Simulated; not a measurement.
# What other settings do to the phonons of ScInS3 (model cell, started as cubic perovskite with In in the octahedra)

Wanted: the effect of changed and faulty phonon settings on ScInS3 (model cell, started as cubic perovskite with In in the octahedra).

Program: an electronic-structure code. Level of theory: DFT PBEsol, scalar-relativistic, plane waves, PAW; PAW set soft_1. Results are calculated unless marked as measured.

This is a report of a sequence of runs, with most program output left out.

The structure was built from a prototype and need not be the compound's stable phase.

## Step 1: The structure

Symmetry: Pm-3m, No. 221, cubic system. The conventional cell has a = 4.869 Å, b = 4.869 Å, c = 4.869 Å, α = 90.00°, β = 90.00°, γ = 90.00°. Nearest to Sc lie 12 S at 3.44 Å. In has 6 S at 2.43 Å nearest. Nearest to S lie 2 In at 2.43 Å and 4 Sc at 3.44 Å. Farther neighbours and most contacts between anions are not listed.

## Step 2: Modes at Γ

The cell comes from relaxations at this level that are not shown. The zone centre comes first: it holds the modes that light can see, as far as symmetry allows. No field response is asked, since the mesh shows no gap.

The input, input.yaml:

```yaml
crystal:
  lattice:
    - [4.8691768732, 0.0, 0.0]
    - [0.0, 4.8691768732, 0.0]
    - [0.0, 0.0, 4.8691768732]
  atoms:
    - { symbol: Sc, position: [0.0, 0.0, 0.0] }
    - { symbol: In, position: [0.5, 0.5, 0.5] }
    - { symbol: S, position: [0.5, 0.5, 0.0] }
    - { symbol: S, position: [0.5, 0.0, 0.5] }
    - { symbol: S, position: [0.0, 0.5, 0.5] }
kpoints:
  mp_grid: { grid: [8, 8, 8] }
hamiltonian:
  xc: pbesol
  pseudopotentials: { kind: paw, paw: { folder: soft_1 }, xc_functional: pbe }
scf:
  occupations: { method: methfessel_paxton, width: 0.2 }
output:
  eigenvalues: true
phonons:
  method: dfpt
```

Started as:

```bash
$ dft run input.yaml --threads 4 --pin off --max-ram 16384MiB --backend cpu --events-out ev --progress --plain --runs-dir out
```

Run time: 50 s. Hardware: 4 threads of Arm Neoverse V2, shared host; peak memory 1.6 GiB.

Numbers from this step:

| Quantity | Value |
| --- | --- |
| volume per atom | 23.09 Å³ |
| gap on the k-mesh | 0 eV |
| sum-rule residual before enforcement | 1.34e-5 eV/Å² |
| point group | m-3m |
| highest optical mode at the zone centre (no LO-TO term) | 423.4 cm⁻¹ |
| lowest optical zone-centre mode | -237.4 cm⁻¹ |

Patterns of degenerate modes are one choice out of their space. Modes at Γ, with each element's share of the kinetic energy (negative means imaginary):

```
mode  frequency (cm⁻¹)  symmetry  Sc %  In %  S %
   1            -237.4       T1u    55     0   45
   2            -237.4       T1u    55     0   45
   3            -237.4       T1u    55     0   45
   4            -196.1       T2u     0     0  100
   5            -196.1       T2u     0     0  100
   6            -196.1       T2u     0     0  100
   7               0.0  acoustic    18    45   38
   8               0.0  acoustic    18    45   38
   9               0.0  acoustic    18    45   38
  10              30.9       T1u    27    40   33
  11              30.9       T1u    27    40   33
  12              30.9       T1u    27    40   33
  13             423.4       T1u     0    15   85
  14             423.4       T1u     0    15   85
  15             423.4       T1u     0    15   85
```

Displacements in mode 1 (-237.4 cm⁻¹), the largest set to 1:
```
Sc1  0.01  0.96  1.00
In2  0.00  0.05  0.05
S3   0.00 -0.72 -0.07
S4   0.00 -0.07 -0.75
S5   0.00 -0.72 -0.75
```

Displacements in mode 14 (423.4 cm⁻¹), the largest set to 1:
```
Sc1  0.00  0.00 -0.02
In2  0.00 -0.03 -0.22
S3   0.00 -0.01  1.00
S4   0.00  0.16 -0.09
S5   0.00 -0.01 -0.09
```

Before it was imposed, the acoustic sum rule was missed by 1.3e-5 eV/Å². Small misses are needed for a sound result but don't prove that mesh and cutoff are converged. The lowest optical mode is imaginary, 237.4i cm⁻¹, so the energy falls along it.

## Step 3: The dispersion

Stability and thermal properties need the whole zone. Linear response on a 2×2×2 q mesh gives force constants as far as a supercell of that size would.

Edit input.yaml of step 2 so:

```diff
@@ -22 +22,8 @@
   method: dfpt
+  qmesh: [2, 2, 2]
+  temperatures: { t_max: 1000, t_step: 50 }
+  qpath:
+    path:
+      - [[0.0, 0.0, 0.0], [0.0, 0.5, 0.0], [0.5, 0.5, 0.0], [0.0, 0.0, 0.0], [0.5, 0.5, 0.5], [0.0, 0.5, 0.0]]
+      - [[0.5, 0.5, 0.5], [0.5, 0.5, 0.0]]
+    npoints: 10
```

Elapsed: 3.7 min, on 4 threads; peak memory 1.4 GiB; 14 min of CPU time.

Numbers from this step:

```
sum-rule residual before enforcement                    : 1.42e-5 eV/Å²
lowest frequency on the path                            : -264.3 cm⁻¹
highest frequency on the path or at a solved wavevector : 460.4 cm⁻¹
lowest mode on the q mesh (acoustic modes at Γ apart)   : -264.3 cm⁻¹
```

Frequencies (cm⁻¹) solved at each irreducible wavevector; negative means imaginary. Frequencies by wavevector, by row:

```
q in reciprocal lattice units  star  mode 1  mode 2  mode 3  mode 4  mode 13  mode 14  mode 15
                        0 0 0     1  -237.4  -237.4  -237.4  -196.1    423.4    423.4    423.4
                     0 0 -0.5     3  -222.7  -222.7    -177    -162    397.6    425.1    425.1
                  0 -0.5 -0.5     3  -233.2  -232.3  -232.3    -154    308.6    427.4    433.8
               -0.5 -0.5 -0.5     1  -264.3  -264.3  -264.3  -228.5    303.3    303.3    460.4
```

Symmetry leaves 4 wavevectors to solve. The lowest mode among them, the acoustic zeros apart, lies at q = (-0.5, -0.5, -0.5) and is imaginary, 264.3i cm⁻¹, so the energy falls along it.

## Step 4: Test: a path without a q mesh

The change under test: a path without a q mesh. Against the base run the input also has a cap on SCF iterations.

This step: DFT PBEsol, scalar-relativistic, plane waves, PAW.

input.yaml, the sections that differ from step 3:

```yaml
scf:
  occupations: { method: methfessel_paxton, width: 0.2 }
  max_iter: 60
phonons:
  method: dfpt
  qpath: { path: [[0, 0, 0], [0.5, 0, 0]], npoints: 10 }
# crystal, kpoints, hamiltonian, output: as in step 3
```

Elapsed: 0.02 s, on 4 threads; peak memory 0.031 GiB.

The input was rejected at the start.

The program's message: “Error: invalid value for `phonons.qpath`: set with method: dfpt but no qmesh — the dispersion is interpolated from the force constants that qmesh's solves give; without qmesh the run has at most the z …”

The fault put into the input: a path without a q mesh.

## Step 5: Test: SCF threshold 1e-07 eV

The change under test: SCF threshold 1e-07 eV. Left out, the threshold of a response run is 1e-10 eV or tighter, since second derivatives need a tighter ground state than energies do; the typed value is looser.

This step: DFT PBEsol, scalar-relativistic, plane waves, PAW; PAW set soft_1.

input.yaml, the sections that differ from step 4:

```yaml
scf:
  occupations: { method: methfessel_paxton, width: 0.2 }
  convergence: { dr2_threshold: 1.0e-07 }
phonons:
  method: dfpt
  qmesh: [2, 2, 2]
  temperatures: { t_max: 1000, t_step: 50 }
  qpath:
    path:
      - [[0.0, 0.0, 0.0], [0.0, 0.5, 0.0], [0.5, 0.5, 0.0], [0.0, 0.0, 0.0], [0.5, 0.5, 0.5], [0.0, 0.5, 0.0]]
      - [[0.5, 0.5, 0.5], [0.5, 0.5, 0.0]]
    npoints: 10
# crystal, kpoints, hamiltonian, output: as in step 4
```

It took 4 min on 4 threads; peak memory 1.4 GiB.

The run was cut off at the time limit after its SCF cycle had converged; no result of it is taken.

The program's message: “Warning:”

## Step 6: What came out

* highest optical mode at the zone centre (no LO-TO term), base: 423 cm⁻¹
* lowest optical zone-centre mode, base: -237 cm⁻¹

In words: With a path without a q mesh the run was refused at the start: a path without a q mesh. With SCF threshold 1e-07 eV the run was stopped at its time limit after 240 s, which says nothing on the setting. The base run itself has imaginary modes: it ran to its end, but the structure is not a minimum. With no gap, or one that is small against the smearing, the frequencies hang on the k mesh and the smearing, most of all near Kohn anomalies. The PAW files were made for PBE and serve the other functionals too. The starting cell was built on a prototype and not taken from a measurement, so the phase need not exist. These are harmonic frequencies at zero temperature: anharmonic shifts, linewidths and thermal expansion are left out.

[Logs are printed without paths, hosts, clocks, repeated set-up lines and the standing remarks that a program may print on its own settings, such as how far it seeks lower states.]

[Hosts, paths, dates, database ids (printed as entryN), source tags and the programs' standing remarks are cut or masked in the printed files.]
